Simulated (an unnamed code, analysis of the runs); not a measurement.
# Scatterers in a linear Pb chain, part 4 of 4

Which defect blocks the current most, and in which spin?

unnamed code; DFT LDA, plane waves, PAW; relaxation of a chain's period (the session's first sound run).

So far, conductance of the junction (G₀): step 4 (the open system, spin none, start network) 2.67. Also absolute moment (μB): step 6 (relaxing the junction) 1.04.

## (7) Transmission between the leads, spin collinear, start atoms (continued)

Level of this step: DFT LDA, plane waves, PAW; transmission of a junction in a chain (unnamed code).

Projected DOS an atom over height of the atomic layer and energy from the Fermi level. Layers: Pb Pb Pb Pb Pt Pb Pb Pt Pb Pb Pb Pb (hydrogen named only where alone); broadened by a Gaussian of 0.15 eV, since few k-points sample the long cell.

Ten even steps from '_' (0.0 states/eV) to '@' (11.0 states/eV), each cell a mean:
```
__________....__________
______..____..__..______
______..________..__..__
______..________..__..__
______..__....__..__..__
____....__::..__....__..
..__....__::..__....__..
..........____--......__
::::..__%%____@@__..::..
....____%%____++____....
________::____..________
________________________
______________--________
________++____**________
________++____::________
________..______________
________________________
________________________
________________________
________________________
________________________
________________________
```
Columns: height of the atomic layer (Å) from 2.79 to 33.1 (not evenly spaced); rows upwards: energy from the Fermi level (eV) from -3.98 to 1.47.

The conductance is 2.64 G₀, with 3 spin-up and 3 spin-down channels open in the lead. The lead's Hamiltonian steps by 59.3 meV, which the program calls too much for a lead. The largest term of the program's error estimate is 17 %.

## (8) Landauer integrals

This step: Landauer integrals over the computed T(E), interpolated linearly between its energies (analysis of the runs above).

This step gave:

```yaml
conductance_at_300_k_interpolated_from_t_e: 2.632 G₀
thermopower_at_300_k: -9.346 μV/K
lorenz_number_over_l0: 0.9221
spin_polarisation_of_the_transmission: -5.083 %
```

T(E) held rigid; rough near sharp steps of T(E). Conductance at 300 K against shift of the leads' level:

```tsv
shift of the leads' level (eV)	conductance at 300 K (G₀)
-1.6	0.840
-1.4	0.813
-1.2	0.666
-1.0	0.175
-0.8	0.258
-0.6	0.707
-0.4	0.892
-0.2	1.38
0.0	2.63
0.2	2.41
0.4	2.01
0.6	1.90
0.8	1.92
1.0	2.01
1.2	2.16
1.4	2.48
1.6	2.87
```

T(E) held rigid; rough near sharp steps of T(E). The thermopower at 300 K by shift of the leads' level:

```tsv
shift of the leads' level (eV)	thermopower at 300 K (μV/K)
-1.65	-0.164
-1.55	0.560
-1.45	1.80
-1.40	2.80
-1.30	6.55
-1.20	16.4
-1.10	45.7
-1.05	70.1
-0.95	-54.1
-0.85	11.2
-0.75	-50.3
-0.65	-19.2
-0.60	-12.8
-0.50	-7.77
-0.40	-8.69
-0.30	-15.6
-0.20	-26.5
-0.15	-28.7
-0.05	-18.4
0.05	-1.17
0.15	7.70
0.20	8.50
0.30	6.75
0.40	4.16
0.50	2.04
0.60	0.471
0.65	-0.124
0.75	-0.969
0.85	-1.44
0.95	-1.74
1.05	-2.18
1.10	-2.53
1.20	-3.63
1.30	-5.16
1.40	-6.49
1.45	-6.57
1.55	-4.07
1.65	2.97
```

The two levels move by half the bias each and T(E) is held rigid. Current from the zero-bias T(E) against bias:

```tsv
bias (V)	current from the zero-bias T(E) (μA)
0.000	0
0.100	20.2
0.200	39.3
0.300	56.6
0.400	72.1
0.500	86.1
0.600	98.9
0.700	111
0.800	122
0.900	133
1.000	144
1.100	155
1.200	165
1.300	175
1.400	184
1.500	194
1.600	202
1.700	211
1.800	219
1.900	228
2.000	236
```

The thermopower is -9.35 μV/K. The Lorenz ratio is 0.92, where the Wiedemann-Franz law gives 1. Moving the level by up to 0.1 eV either way gives -26 to 4.6 μV/K.

## (9) A varied input

This step: DFT LDA, plane waves, PAW; transmission of a junction in a chain; changed: output.transmission.bias = [0.5], scf.max_iter = 80 (unnamed code).

System of this step: linear Pb chain, one atom moved sideways, not relaxed. The cell holds 12 atoms: 12 Pb. Cell: a = 7.500 Å, b = 7.500 Å, c = 33.489 Å, α = 90.0°, β = 90.0°, γ = 90.0°. Regions: held atoms, 8 atoms (8 Pb); free atoms, 4 atoms (4 Pb). Vacuum lies along a and b. The structure's axis is c.

The input of the transmission run (one atom moved sideways, not relaxed) is made doubtful on purpose.

Contents of input.yaml:

```yaml
crystal:
  lattice:
    - [7.5, 0.0, 0.0]
    - [0.0, 7.5, 0.0]
    - [0.0, 0.0, 33.489351048]
  atoms:
    - { symbol: Pb, position: [0.5, 0.5, 0.0] }
    - { symbol: Pb, position: [0.5, 0.5, 0.083333333] }
    - { symbol: Pb, position: [0.5, 0.5, 0.166666667] }
    - { symbol: Pb, position: [0.5, 0.5, 0.25] }
    - { symbol: Pb, position: [0.5, 0.5, 0.333333333] }
    - { symbol: Pb, position: [0.5, 0.5, 0.416666667] }
    - { symbol: Pb, position: [0.66, 0.5, 0.5] }
    - { symbol: Pb, position: [0.5, 0.5, 0.583333333] }
    - { symbol: Pb, position: [0.5, 0.5, 0.666666667] }
    - { symbol: Pb, position: [0.5, 0.5, 0.75] }
    - { symbol: Pb, position: [0.5, 0.5, 0.833333333] }
    - { symbol: Pb, position: [0.5, 0.5, 0.916666667] }
kpoints:
  mp_grid: { grid: [1, 1, 4] }
scf:
  occupations: { method: fermi_dirac, width: 0.05 }
  max_iter: 80
hamiltonian:
  xc: lda
output:
  transmission:
    e_range: [-2, 2]
    de: 0.035
    kmesh: [1, 1]
    reduced_basis: true
    leads: [[11, 0]]
    bias: [0.5]
  dos: { projected: true, e_range: [-4, 3] }
  write_potential: true
  write_density: true
  volumetric_format: npy
```

Launch:

```console
$ dft run input.yaml --threads 4 --pin off --max-ram 8192MiB --backend cpu --events-out ev --progress --plain --runs-dir out
```

Numbers of over 12 decimals in the logs are rounded to 6 here.

What it wrote:

```text
Error: YAML parse error: error: line 33 column 5: unknown field `bias`, expected one of leads, temperature, e_range, de, kmesh, mesh_tolerance, kpoints, reduced_basis
  --> <input>:33:5
   |
31 |     reduced_basis: true
32 |     leads: [[11, 0]]
33 |     bias: [0.5]
   |     ^ unknown field `bias`, expected one of leads, temperature, e_range, de, kmesh, mesh_tolerance, kpoints, reduced_basis
34 |   dos: { projected: true, e_range: [-4, 3] }
35 |   write_potential: true
   |
```

It took 0.02 s on 4 threads of Arm Neoverse V1, shared host; peak memory 0.023 GiB.

The program refused the input before any cycle.

The program's message: “Error: YAML parse error: error: line 33 column 5: unknown field `bias`, expected one of leads, temperature, e_range, de, kmesh, mesh_tolerance, kpoints, reduced_basis”

The change that led to it: output.transmission.bias = [0.5].

## (10) Summary of results

```yaml
conductance_of_the_perfect_wire: 3.00 G₀
conductance_one_atom_moved_sideways_not_relaxed: 2.67 G₀
thermopower_one_atom_moved_sideways_not_relaxed: -1.25 μV/K
conductance_two_pb_replaced_by_pt_3_periods_apart: 2.64 G₀
thermopower_two_pb_replaced_by_pt_3_periods_apart: -9.35 μV/K
```

The lowest conductance comes with two Pb replaced by Pt, 3 periods apart (2.64 G₀) and the highest with one atom moved sideways, not relaxed (2.67 G₀); the error terms are large enough to blur that order. With one atom moved sideways, not relaxed, 89 % of the conductance of that run's own lead (3.00 G₀) is left, so it scatters little at the Fermi level. With two Pb replaced by Pt, 3 periods apart, 88 % of the conductance of that run's own lead (3.00 G₀) is left, so it scatters little at the Fermi level. Transport is coherent and elastic here: the atoms are frozen, so scattering by vibrations plays no part. The free region is short: held atoms still bear up to 1.3 eV/Å after a relaxation, and in that cell it isn't centred on the defect. Spin-orbit coupling is left out, which matters for the bands of heavy atoms. No search over magnetic orders was made; another may lie lower. In 1 run the program finds the step of the lead's Hamiltonian too large, so longer leads may change the transmission. One term of the program's error estimate for a conductance, of a junction or of the perfect wire, reaches 17 % in this session. The lead's cell of one atom keeps the chain straight and evenly spaced; a zigzag or dimerised form may lie lower.

[Logs are printed without paths, hosts, clocks, repeated set-up lines and the standing remarks that a program may print on its own settings, such as how far it seeks lower states.]

[Hosts, paths, dates, database ids (printed as entryN), source tags and the programs' standing remarks are cut or masked in the printed files.]
